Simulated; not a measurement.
Computed results, one entry a study.

### Al2Cr: relaxing a made-up structure

The structure is hexagonal, space group P6/mmm (No. 191). The conventional cell has a = 4.302 Å, b = 4.302 Å, c = 2.788 Å, α = 90.00°, β = 90.00°, γ = 120.00°. Nearest to Cr lie 2 Cr at 2.79 Å and 12 Al at 2.85 Å. Al has 5 Al at 2.48 to 2.79 Å and 6 Cr at 2.85 Å nearest. Farther neighbours are not listed.

```xyz
3
Lattice="4.3019 0.0000 0.0000 -2.1509 3.7255 0.0000 0.0000 0.0000 2.7876" Properties=species:S:1:pos:R:3 pbc="T T T"
Cr    0.0000    0.0000    0.0000
Al    2.1509    1.2418    1.3938
Al    0.0000    2.4837    1.3938
```

| Quantity | Value |
| --- | --- |
| method | DFT, PBE, plane-wave PAW, files of the set soft_1, scalar-relativistic, ferromagnetic start, cell and ions relaxed at zero pressure; PAW set soft_1 (and 1 further level or step) |
| program | unnamed code |
| settings of one run | cutoff 420 eV, 9×9×7 k-mesh, Fermi-Dirac occupations, smearing width 0.05 eV, collinear spin, PAW set soft 1, starting moments 3 0 0 μB |
| cost | 2 runs, 29 s in all on 4 threads of Arm Neoverse V1, shared host (the runs of this entry) |
| notes | The run is spin-polarised, with a total moment of 2.50 μB a cell (absolute 3.01). Bands cross the Fermi level, so it is a metal or semimetal at this level. |
| space group, relaxed | P6/mmm |
| conventional cell | a = 4.302, b = 4.302, c = 2.788 Å; α = 90.0°, β = 90.0°, γ = 120.0° |
| volume per atom | 14.89 Å³ (guess 13.64) |
| total moment | 2.50 μB in the cell of 3 atoms |

Al2Cr relaxes to P6/mmm with a = 4.302, b = 4.302 and c = 2.788 Å. The guessed volume was 8 % too small.

[Logs are printed without paths, hosts, clocks, repeated set-up lines and the standing remarks that a program may print on its own settings, such as how far it seeks lower states.]

[Hosts, paths, dates, database ids (printed as entryN), source tags and the programs' standing remarks are cut or masked in the printed files.]
